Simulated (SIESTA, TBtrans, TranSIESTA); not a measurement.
# Transport through 5 Ru atoms in an Ag chain, part 2 of 3

How does 5 Ru atoms in an Ag chain carry current as the voltage rises? The current runs along the third cell vector; the first and last atoms are layers of the leads.

SIESTA 5.4.2, TranSIESTA 5.4.2 and TBtrans 5.4.2; LDA, numerical atomic orbitals (SZP), PseudoDojo norm-conserving files converted to PSML; Green functions with half-infinite leads (the session's first sound run).

So far. Step 2 (The electrode): SIESTA lists orbital radii in bohr. The longest on the lead's atoms, 6.78 bohr, is 3.59 Å, so two such orbitals overlap up to 7.17 Å; the nearest atoms of layers two apart are 10.64 Å apart. The projectors of the pseudopotentials let the Hamiltonian reach a little farther than the overlap. Step 3 (Self-consistent junction, 0 V, case first run): The open region is not held to a fixed charge; it ends 0.017 electron over neutrality, which is small.

## 4. T(E) at 0 V, case first run

This step: LDA, numerical atomic orbitals (SZP), PseudoDojo norm-conserving files converted to PSML; open system by non-equilibrium Green functions (TBtrans 5.4.2).

T(E) comes from the Green function of the saved Hamiltonian with both leads attached, energy by energy.

File TBT.fdf:

```
TS.Voltage 0 eV
%block TBT.k
  1 0 0 0.0
  0 1 0 0.0
  0 0 1 0.0
%endblock TBT.k
%block TBT.Contour.line
  from -2.0125 eV to 2.0125 eV
  delta 0.025 eV
  method mid-rule
%endblock TBT.Contour.line
TBT.T.Bulk true
TBT.DOS.Gf true
TBT.T.Eig 3
TBT.Elecs.Eta 0.0001 eV
TBT.DOS.A true
TBT.Current.Orb true
%include DEV.fdf
```

Launch:

```bash
OMP_NUM_THREADS=1 mpirun -n 2 tbtrans TBT.fdf > main.tbt0.out
```

Log:

```text
[set-up: chosen lines alone; mixer, timer, moment and ruler lines and repeats of a warning are left out throughout]
                           *  WELCOME TO TBtrans  *
reinit: Reading from file TBT.fdf
reinit: System Label: DEV
tbt: Number of transport k-points = 1
tbt: Electronic temperature (reference)             =  300.0000 K
tbt: No applied bias
tbt:           >> Electrodes <<
tbt: >> Left
tbt:   Chemical shift                               =    0.000000 eV
tbt:   Electronic temperature                       =  300.000000 K
tbt:   Electrode self-energy imaginary Eta          =  0.1000E-03 eV
tbt: >> Right
tbt:   Chemical shift                               =    0.000000 eV
tbt:   Electronic temperature                       =  300.000000 K
tbt:   Electrode self-energy imaginary Eta          =  0.1000E-03 eV
ts:              >> TBtrans contour <<
 Left principal cell is perfect!
 Right principal cell is perfect!
Region (9): [A]-device
  [ 4 -- 12 ]
  [ 1 -- 3 ]
  [ 4 -- 5 ]
  [ 13 -- 15 ]
  [ 11 -- 12 ]
Region (4): [TRI] device region
tbt: [memory] sum of electrode and sparse: 561.098 kB
tbt: Estimated file size of DEV.TBT.nc: 4.390 MB
[...]
Currents (ensure entire Fermi function window):
Left -> Right, V [V] / I [A]:  0.00000     V /  0.00000     A
Left -> Right, V [V] / P [W]:  0.00000     V /  0.00000     W
```

Run time: 1.4 s. Hardware: 2 MPI ranks of Arm Neoverse V1, shared host; peak memory 0.19 GiB.

Numbers from this step:

```yaml
transmission_at_the_fermi_level: 0.9119
open_channels_of_the_lead: 0.9996
conductance: 0.9113 G₀
thermopower: 1.136 μV/K
```

One spin; set to 0 where a lead has no channel. Transmission against energy, zero at the Fermi level:

| energy (eV) | transmission |
| --- | --- |
| -2.000 | 0.158 |
| -1.900 | 0.133 |
| -1.800 | 0.119 |
| -1.700 | 0.117 |
| -1.600 | 0.130 |
| -1.500 | 0.162 |
| -1.400 | 0.363 |
| -1.300 | 1.83 |
| -1.275 | 2.10 |
| -1.200 | 0.555 |
| -1.175 | 1.11 |
| -1.100 | 0.00645 |
| -1.000 | 0.00301 |
| -0.900 | 0.183 |
| -0.800 | 0.991 |
| -0.700 | 1.000 |
| -0.675 | 1.000 |
| -0.600 | 0.998 |
| -0.500 | 0.988 |
| -0.400 | 0.971 |
| -0.300 | 0.952 |
| -0.200 | 0.936 |
| -0.100 | 0.923 |
| 0.000 | 0.912 |
| 0.100 | 0.896 |
| 0.200 | 0.841 |
| 0.300 | 0.552 |
| 0.350 | 1.000 |
| 0.400 | 0.992 |
| 0.500 | 0.980 |
| 0.600 | 0.977 |
| 0.700 | 0.977 |
| 0.800 | 0.979 |
| 0.900 | 0.981 |
| 1.000 | 0.984 |
| 1.100 | 0.989 |
| 1.200 | 0.949 |
| 1.300 | 0.981 |
| 1.400 | 0.984 |
| 1.500 | 0.986 |
| 1.600 | 0.987 |
| 1.700 | 0.987 |
| 1.800 | 0.987 |
| 1.900 | 0.987 |
| 2.000 | 0.986 |

Mulliken DOS an atom, one spin over height of the atomic layer and energy from the Fermi level.

Ten even steps from '_' (0.03 states/eV) to '@' (2.56 states/eV), each cell a mean:
```
__________________
__________________
__________________
__________________
__________________
__________________
__________________
__________________
__________________
____##==__==##____
__________________
__________________
____..______..____
____..______..____
..__..__..__..__..
==__::__::__::__==
__________________
==--##--**--##--==
::..++..++..++..::
**______________**
@@______________@@
**______________**
```
Columns: height of the atomic layer (Å) from 9.31 to 28.5 (not evenly spaced); rows upwards: energy from the Fermi level (eV) from -2 to 2.

One spin. Table of open channels of the lead by energy, zero at the Fermi level:

| energy (eV) | open channels of the lead |
| --- | --- |
| -2.000 | 3.00 |
| -1.900 | 3.00 |
| -1.800 | 3.00 |
| -1.700 | 4.99 |
| -1.600 | 4.99 |
| -1.500 | 3.00 |
| -1.400 | 3.00 |
| -1.300 | 3.00 |
| -1.200 | 3.00 |
| -1.100 | 2.99 |
| -1.000 | 0.998 |
| -0.900 | 0.992 |
| -0.800 | 0.999 |
| -0.700 | 0.999 |
| -0.600 | 0.999 |
| -0.500 | 0.999 |
| -0.400 | 0.999 |
| -0.300 | 0.999 |
| -0.200 | 1.000 |
| -0.100 | 1.000 |
| 0.000 | 1.000 |
| 0.100 | 1.000 |
| 0.200 | 1.000 |
| 0.300 | 1.000 |
| 0.400 | 1.000 |
| 0.500 | 1.000 |
| 0.600 | 1.000 |
| 0.700 | 1.000 |
| 0.800 | 1.000 |
| 0.900 | 1.000 |
| 1.000 | 1.000 |
| 1.100 | 1.000 |
| 1.200 | 1.000 |
| 1.300 | 1.000 |
| 1.400 | 1.000 |
| 1.500 | 1.000 |
| 1.600 | 1.000 |
| 1.700 | 1.000 |
| 1.800 | 1.000 |
| 1.900 | 1.000 |
| 2.000 | 1.000 |

The eigenchannel transmission by energy, zero at the Fermi level:

| energy (eV) | channel 1 | channel 2 | channel 3 |
| --- | --- | --- | --- |
| -2.000 | 0.0814 | 0.0385 | 0.0385 |
| -1.900 | 0.0620 | 0.0357 | 0.0357 |
| -1.800 | 0.0473 | 0.0361 | 0.0361 |
| -1.700 | 0.0402 | 0.0402 | 0.0362 |
| -1.600 | 0.0509 | 0.0509 | 0.0282 |
| -1.500 | 0.0786 | 0.0786 | 0.00448 |
| -1.400 | 0.178 | 0.178 | 0.00640 |
| -1.300 | 0.908 | 0.908 | 0.0126 |
| -1.200 | 0.316 | 0.119 | 0.119 |
| -1.100 | 0.00247 | 0.00247 | 0.00151 |
| -1.000 | 0.00301 | 9.3e-9 | 3.4e-10 |
| -0.900 | 0.183 | 8.5e-10 | 3.9e-11 |
| -0.800 | 0.991 | 5.1e-11 | 9.8e-12 |
| -0.700 | 1.000 | 8.1e-12 | 3.7e-12 |
| -0.600 | 0.998 | 1.9e-12 | 1.9e-12 |
| -0.500 | 0.988 | 1.2e-12 | 1.2e-12 |
| -0.400 | 0.971 | 9.1e-13 | 9.1e-13 |
| -0.300 | 0.952 | 9.0e-13 | 9.0e-13 |
| -0.200 | 0.936 | 1.2e-12 | 1.2e-12 |
| -0.100 | 0.923 | 3.1e-12 | 3.1e-12 |
| 0.000 | 0.912 | 4.7e-10 | 4.7e-10 |
| 0.100 | 0.896 | 2.4e-12 | 2.4e-12 |
| 0.200 | 0.841 | 4.7e-13 | 4.7e-13 |
| 0.300 | 0.552 | 7.5e-13 | 1.9e-13 |
| 0.400 | 0.992 | 1.0e-13 | 1.0e-13 |
| 0.500 | 0.980 | 6.7e-14 | 6.7e-14 |
| 0.600 | 0.977 | 5.2e-14 | 5.2e-14 |
| 0.700 | 0.977 | 4.8e-14 | 4.8e-14 |
| 0.800 | 0.979 | 5.0e-14 | 5.0e-14 |
| 0.900 | 0.981 | 6.1e-14 | 6.1e-14 |
| 1.000 | 0.984 | 9.3e-14 | 9.3e-14 |
| 1.100 | 0.989 | 1.9e-13 | 1.9e-13 |
| 1.200 | 0.949 | 8.4e-13 | 8.4e-13 |
| 1.300 | 0.981 | 4.5e-11 | 4.5e-11 |
| 1.400 | 0.984 | 5.5e-13 | 5.5e-13 |
| 1.500 | 0.986 | 1.8e-13 | 1.8e-13 |
| 1.600 | 0.987 | 9.8e-14 | 9.8e-14 |
| 1.700 | 0.987 | 7.3e-14 | 7.3e-14 |
| 1.800 | 0.987 | 6.6e-14 | 6.6e-14 |
| 1.900 | 0.987 | 6.9e-14 | 6.9e-14 |
| 2.000 | 0.986 | 8.2e-14 | 8.2e-14 |

The conductance is 0.911 G0. At the Fermi level one eigenchannel carries it, with T = 0.91. By hand: With G0 = 2e²/h = 77.48 µS, G = 0.911 × 77.48 µS = 70.6 µS, a resistance of 14.2 kΩ. Mott's formula S = −(π²k²T/3e) d ln T/dE has the factor 7.33 µV/K × eV at 300 K; T(−0.05 eV) = 0.9176 and T(+0.05 eV) = 0.9053 give a slope of -0.135 per eV and S ≈ 0.986 µV/K, against 1.14 from the full integral. The shot noise follows from the channels: F = ΣT(1 − T)/ΣT = 0.0803 / 0.912 = 0.088.

## 5. Self-consistent junction under bias

This step: LDA, numerical atomic orbitals (SZP), PseudoDojo norm-conserving files converted to PSML; open system by non-equilibrium Green functions (TranSIESTA 5.4.2).

The lower lead's level is set to -0.15 eV and the upper one's to +0.15 eV. The run starts from the density of the voltage before, since a large jump in bias often fails to converge.

File DEV.fdf:

```
SystemLabel DEV
NumberOfAtoms 15
NumberOfSpecies 2
%block ChemicalSpeciesLabel
  1 47 Ag
  2 44 Ru
%endblock ChemicalSpeciesLabel
LatticeConstant 1.0 Ang
%block LatticeVectors
  9.000000 0.000000 0.000000
  0.000000 9.000000 0.000000
  0.000000 0.000000 37.801400
%endblock LatticeVectors
AtomicCoordinatesFormat Ang
%block AtomicCoordinatesAndAtomicSpecies
  4.500000 4.500000 1.330000 1
  4.500000 4.500000 3.990000 1
  4.500000 4.500000 6.650000 1
  4.500000 4.500000 9.310000 1
  4.500000 4.500000 11.970000 1
  4.500000 4.500000 14.400700 2
  4.500000 4.500000 16.650700 2
  4.500000 4.500000 18.900700 2
  4.500000 4.500000 21.150700 2
  4.500000 4.500000 23.400700 2
  4.500000 4.500000 25.831400 1
  4.500000 4.500000 28.491400 1
  4.500000 4.500000 31.151400 1
  4.500000 4.500000 33.811400 1
  4.500000 4.500000 36.471400 1
%endblock AtomicCoordinatesAndAtomicSpecies
XC.Functional LDA
XC.Authors PW92
PAO.BasisSize SZP
PAO.EnergyShift 0.01 Ry
PAO.SplitNorm 0.15
Mesh.Cutoff 300 Ry
ElectronicTemperature 300 K
Spin non-polarized
MaxSCFIterations 120
SCF.MustConverge true
SCF.DM.Tolerance 0.002
SCF.H.Tolerance 0.03 eV
TS.SCF.DM.Tolerance 0.0001
TS.SCF.H.Tolerance 3.675e-04 Ry
SCF.Mixer.Method Pulay
SCF.Mixer.Weight 0.1
SCF.Mixer.History 4
WriteMullikenPop 1
%block kgrid.MonkhorstPack
  1 0 0 0.0
  0 1 0 0.0
  0 0 4 0.0
%endblock kgrid.MonkhorstPack
%block TS.Elecs
  Left
  Right
%endblock TS.Elecs
%block TS.Elec.Left
  HS ELEC.TSHS
  DM-init bulk
  chemical-potential Left
  semi-inf-direction -A3
  electrode-position 1
  bulk true
  Eta 0.0001 eV
  Out-of-core true
  tbt.Out-of-core false
%endblock TS.Elec.Left
%block TS.Elec.Right
  HS ELEC.TSHS
  DM-init bulk
  chemical-potential Right
  semi-inf-direction +A3
  electrode-position end -1
  bulk true
  Eta 0.0001 eV
  Out-of-core true
  tbt.Out-of-core false
%endblock TS.Elec.Right
%block TS.ChemPots
  Left
  Right
%endblock TS.ChemPots
%block TS.ChemPot.Left
  mu V/2
  contour.eq
    begin
      C-Left
      T-Left
    end
%endblock TS.ChemPot.Left
%block TS.Contour.C-Left
  part circle
  from -110.0 eV + V/2 to -10 kT + V/2
  points 40
  method g-legendre
%endblock TS.Contour.C-Left
%block TS.Contour.T-Left
  part tail
  from prev to inf
  points 10
  method g-fermi
%endblock TS.Contour.T-Left
%block TS.ChemPot.Right
  mu -V/2
  contour.eq
    begin
      C-Right
      T-Right
    end
%endblock TS.ChemPot.Right
%block TS.Contour.C-Right
  part circle
  from -110.0 eV - V/2 to -10 kT - V/2
  points 40
  method g-legendre
%endblock TS.Contour.C-Right
%block TS.Contour.T-Right
  part tail
  from prev to inf
  points 10
  method g-fermi
%endblock TS.Contour.T-Right
TS.Elecs.Neglect.Principal true
TS.Contours.Eq.Pole 2.5 eV
%block TS.Contours.nEq
  neq
%endblock TS.Contours.nEq
%block TS.Contour.nEq.neq
  part line
  from -|V|/2 - 5 kT to |V|/2 + 5 kT
  delta 0.02 eV
  method mid-rule
%endblock TS.Contour.nEq.neq
SaveElectrostaticPotential true
DM.UseSaveDM true
SolutionMethod transiesta
TS.Voltage -0.3 eV
TS.SCF.dQ.Converge false
TS.Contours.nEq.Eta 0.005 eV
```

Launch:

```bash
OMP_NUM_THREADS=1 mpirun -n 2 siesta DEV.fdf > main.scf-0.3.out
```

Log:

```text
[set-up: chosen lines alone; mixer, timer, moment and ruler lines and repeats of a warning are left out throughout]
                           *  WELCOME TO SIESTA  *
reinit: Reading from file DEV.fdf
reinit: System Label: DEV
Semicore shell(s) with  8 electrons included in the valence for Ag
Semicore shell(s) with  8 electrons included in the valence for Ru
# WARNING: This information might be incomplete!
siesta: System type = chain
initatomlists: Number of atoms, orbitals, and projectors:     15   195   270
redata: Spin configuration                          = none
redata: Mesh Cutoff                                 =   300.0000 Ry
redata: Max. number of SCF Iter                     =      120
Total number of electrons:   270.000000
siesta: k-grid: Number of k-points = 3
ts: Voltage                                         =   -0.3000 Volts
ts: Electronic temperature                          =  300.000000 K
ts: Solution method                                 =    BTD
ts:           >> Electrodes <<
ts: >> Left
ts:   Semi-infinite direction for electrode         = negative wrt. E3
ts:   Chemical shift                                =   -0.150000 eV
ts:   Electronic temperature                        =  300.000000 K
ts:   Bulk H, S in electrode region                 =    T
ts: >> Right
ts:   Semi-infinite direction for electrode         = positive wrt. E3
ts:   Chemical shift                                =    0.150000 eV
ts:   Electronic temperature                        =  300.000000 K
ts:   Bulk H, S in electrode region                 =    T
ts:            >> Residual contour <<
ts:    Number of poles                              =   16
ts:    Number of poles                              =   16
ts:          >> Equilibrium contour <<
ts:         >> non-Equilibrium contour <<
 Left principal cell is perfect!
 Right principal cell is perfect!
Attempting to read DM, EDM from TSDE file... Succeeded...
                     *  WELCOME TO TRANSIESTA  *
InitMesh: MESH = 96 x 96 x 400 = 3686400
InitMesh: Mesh cutoff (required, used) =   300.000   309.461 Ry
[...]
transiesta: Charge distribution, target =    270.00000
Total charge                  [Q]  :    270.01667
Device                        [D]  :    155.58869
Left                          [E1] :    56.57867
Left                 / device [C1] :     0.42466
Right                         [E2] :    56.57867
Right                / device [C2] :     0.42466
Other                         [O]  :      0.42133
Excess charge                [dQ]  :  1.66680E-02
ts-q:         D        E1        C1        E2        C2         dQ
ts-q:   159.607    56.579     0.428    56.579     0.418  0.403E+01
[...]
iscf     Eharris(eV)        E_KS(eV)     FreeEng(eV)     dDmax    Ef(eV) dHmax(eV)
ts-scf:    1   -64059.984165   -64186.614762   -64186.614762  0.341299 -3.953024 41.995972
ts-q:   118.228    56.579     0.169    56.579     0.307 -0.377E+02
ts-scf:    2   -49060.842220   -60901.442872   -60901.442872  1.850397 -3.953024350.197004
ts-q:   149.879    56.579     0.415    56.579     0.419 -0.571E+01
ts-scf:    3   -65567.092070   -64070.290197   -64070.290197  1.420150 -3.953024 85.611487
ts-q:   149.959    56.579     0.428    56.579     0.413 -0.562E+01
ts-scf:    4   -64109.512931   -64105.135878   -64105.135878  0.594194 -3.953024 55.739098
ts-q:   150.321    56.579     0.427    56.579     0.416 -0.526E+01
ts-scf:    5   -64133.156232   -64117.187405   -64117.187405  0.188590 -3.953024 55.140464
ts-q:   164.830    56.579     0.423    56.579     0.421  0.925E+01
ts-scf:    6   -62913.070733   -64016.985545   -64016.985545  0.965935 -3.953024 93.712148
ts-q:   157.874    56.579     0.424    56.579     0.421  0.230E+01
ts-scf:    7   -64288.983718   -64202.267882   -64202.267882  0.873906 -3.953024 30.653642
ts-q:   157.757    56.579     0.424    56.579     0.420  0.218E+01
ts-scf:    8   -64210.642199   -64206.312160   -64206.312160  0.066084 -3.953024 27.463275
ts-q:   158.266    56.579     0.424    56.579     0.421  0.269E+01
ts-scf:    9   -64187.878388   -64199.531675   -64199.531675  0.063862 -3.953024 33.753004
ts-q:   150.035    56.579     0.427    56.579     0.406 -0.555E+01
ts-scf:   10   -63595.151658   -64082.197452   -64082.197452  1.360373 -3.953024 72.352429
ts-q:   153.702    56.579     0.425    56.579     0.415 -0.188E+01
ts-scf:   11   -64266.857982   -64197.119966   -64197.119966  1.091007 -3.953024 25.911710
ts-q:   156.698    56.579     0.428    56.579     0.417  0.112E+01
ts-scf:   12   -64192.464801   -64214.774544   -64214.774544  0.380410 -3.953024 17.699279
ts-q:   156.819    56.579     0.428    56.579     0.417  0.124E+01
[... 52 further cycles ...]
ts-scf:   65   -64216.522543   -64216.523461   -64216.523461  0.000870 -3.953024  0.023564
ts-q:   155.596    56.579     0.427    56.579     0.417  0.188E-01
ts-scf:   66   -64216.545952   -64216.535061   -64216.535061  0.001282 -3.953024  0.057740
ts-q:   155.593    56.579     0.427    56.579     0.417  0.161E-01
ts-scf:   67   -64216.514403   -64216.524556   -64216.524556  0.000627 -3.953024  0.009127
ts-q:   155.574    56.579     0.427    56.579     0.417 -0.370E-02
ts-scf:   68   -64216.362640   -64216.443882   -64216.443882  0.003530 -3.953024  0.259573
ts-q:   155.593    56.579     0.427    56.579     0.417  0.161E-01
ts-scf:   69   -64216.601434   -64216.524290   -64216.524290  0.003502 -3.953024  0.010134
ts-q:   155.591    56.579     0.427    56.579     0.417  0.135E-01
ts-scf:   70   -64216.503569   -64216.513802   -64216.513802  0.000483 -3.953024  0.028609
ts-q:   155.592    56.579     0.427    56.579     0.417  0.149E-01
ts-scf:   71   -64216.525562   -64216.519786   -64216.519786  0.000407 -3.953024  0.011831
ts-q:   155.594    56.579     0.427    56.579     0.417  0.166E-01
ts-scf:   72   -64216.533210   -64216.526583   -64216.526583  0.000631 -3.953024  0.021813
ts-q:   155.592    56.579     0.427    56.579     0.417  0.151E-01
ts-scf:   73   -64216.514381   -64216.520419   -64216.520419  0.000535 -3.953024  0.007449
ts-q:   155.593    56.579     0.427    56.579     0.417  0.157E-01
ts-scf:   74   -64216.525201   -64216.522853   -64216.522853  0.000224 -3.953024  0.006636
ts-q:   155.593    56.579     0.427    56.579     0.417  0.154E-01
ts-scf:   75   -64216.520330   -64216.521573   -64216.521573  0.000144 -3.953024  0.002141
ts-q:   155.593    56.579     0.427    56.579     0.417  0.155E-01
ts-scf:   76   -64216.522160   -64216.521873   -64216.521873  0.000033 -3.953024  0.002788
SCF Convergence by DM+H criterion
max |DM_out - DM_in|         :     0.0000334205
max |H_out - H_in|      (eV) :     0.0027881816
     Q(TS) - Q(dev)          :     0.0154792693
SCF cycle converged after 76 iterations
[...]
siesta: E_KS(eV) =           -55851.6699
[...]
Max    3.125907    constrained
[...]
Max    3.125907    constrained
[...]
transiesta: Charge distribution, target =    270.00000
Total charge                  [Q]  :    270.01548
Device                        [D]  :    155.59273
Left                          [E1] :    56.57867
Left                 / device [C1] :     0.42712
Right                         [E2] :    56.57867
Right                / device [C2] :     0.41697
Other                         [O]  :      0.42133
Excess charge                [dQ]  :  1.54793E-02
[...]
siesta: Final energy (eV):
siesta:  Band Struct. =   -8284.983414
siesta:       Kinetic =   19065.123179
siesta:       Hartree =   42258.127364
siesta:         Edftu =       0.000000
siesta:       Eso     =       0.000000
siesta:    Ext. field =       0.000000
siesta:         Exch. =   -7899.227308
siesta:         Corr. =    -677.710250
siesta:     Bulk bias =       0.000000
siesta:   Exch.-corr. =   -8576.937558
siesta:  Ion-electron = -104692.756044
siesta:       Ion-ion =   -3905.226888
siesta:       Ekinion =       0.000000
siesta: D3 dispersion =       0.000000
siesta:         Total =  -55851.669946
ts:         E-dN  =       6.247072
ts:     Band Stru =   -4760.026730
ts:       Kinetic =   10311.053025
ts:      Ion-elec = -104303.537816
ts:         Total =  -64216.521873
siesta:         Fermi =      -3.953024
siesta: Atomic forces (eV/Ang):
siesta:      1    0.000000    0.000000    0.061021
siesta:      2    0.000000   -0.000000    0.000367
siesta:      3   -0.000000    0.000000   -0.155298
siesta:      4    0.000000   -0.000000   -0.017546
siesta:      5   -0.000000   -0.000000   -1.260163
siesta:      6   -0.000000   -0.000000    3.125907
siesta:      7   -0.000000    0.000000   -1.696999
siesta:      8    0.000000    0.000000    0.059499
siesta:      9    0.000000    0.000000    1.608049
siesta:     10    0.000000    0.000000   -3.007685
siesta:     11    0.000000    0.000000    1.186234
siesta:     12    0.000000    0.000000    0.289251
siesta:     13    0.000000    0.000000   -0.174547
siesta:     14    0.000000   -0.000000   -0.024913
siesta:     15   -0.000000   -0.000000    0.062331
siesta: ----------------------------------------
siesta:    Tot    0.000000    0.000000    0.055508
[...]
WARNING: BASIS_ENTHALPY and BASIS_HARRIS_ENTHALPY files are deprecated. They will be removed in future releases.
[...]
Mulliken Atomic Populations:
Atom #   charge [q] valence [e]  Species
     1     0.000000   19.000000  Ag
     2    -0.000042   19.000042  Ag
     3    -0.002850   19.002850  Ag
     4     0.036959   18.963041  Ag
     5     0.119405   18.880595  Ag
     6    -0.100465   16.100465  Ru
     7    -0.060668   16.060668  Ru
     8    -0.006744   16.006744  Ru
     9    -0.061096   16.061096  Ru
    10    -0.095847   16.095847  Ru
    11     0.113792   18.886208  Ag
    12     0.039895   18.960105  Ag
    13     0.002233   18.997767  Ag
    14    -0.000051   19.000051  Ag
    15    -0.000000   19.000000  Ag
--------------------
 Total    -0.015479
[...]
dhscf: Vacuum level (max, mean) =    0.633274    0.186836 eV
[...]
Job completed
Job completed
```

The job ended after 66 s (2 MPI ranks; peak memory 0.84 GiB).

This step gave:

* excess charge of the open region: 0.0155 e

Electrostatic, mean over the points within 1.5 Å of the atoms' projections. Table of potential energy less that at 0 V, bias -0.3 V by z:

| z (Å) | potential energy less that at 0 V, bias -0.3 V (eV) |
| --- | --- |
| 0 | -0.150 |
| 1 | -0.140 |
| 2 | -0.131 |
| 3 | -0.122 |
| 4 | -0.113 |
| 5 | -0.106 |
| 6 | -0.102 |
| 7 | -0.105 |
| 8 | -0.0919 |
| 9 | -0.0562 |
| 10 | -0.0129 |
| 11 | 0.0219 |
| 12 | 0.00105 |
| 13 | 0.00347 |
| 14 | 0.100 |
| 15 | 0.109 |
| 16 | 0.0855 |
| 17 | 0.102 |
| 18 | 0.0714 |
| 19 | 0.111 |
| 20 | 0.106 |
| 21 | 0.114 |
| 22 | 0.0617 |
| 23 | 0.0841 |
| 24 | 0.110 |
| 25 | 0.0606 |
| 26 | 0.0458 |
| 27 | 0.0339 |
| 28 | 0.0411 |
| 29 | 0.0655 |
| 30 | 0.0768 |
| 31 | 0.0837 |
| 32 | 0.0916 |
| 33 | 0.102 |
| 34 | 0.112 |
| 35 | 0.123 |
| 36 | 0.133 |
| 37 | 0.143 |

The open region is not held to a fixed charge; it ends 0.015 electron over neutrality, which is small. Over a third of the bias falls in the electrode layers or within 2 Å of them; a longer scattering region was not tried.

[end of part 2 of 3]

[Logs are printed without paths, hosts, clocks, repeated set-up lines and the standing remarks that a program may print on its own settings, such as how far it seeks lower states.]

[Hosts, paths, dates, database ids (printed as entryN), source tags and the programs' standing remarks are cut or masked in the printed files.]

[The hand estimate by Mott's formula is printed only where it lies within 25 % of the full integral.]
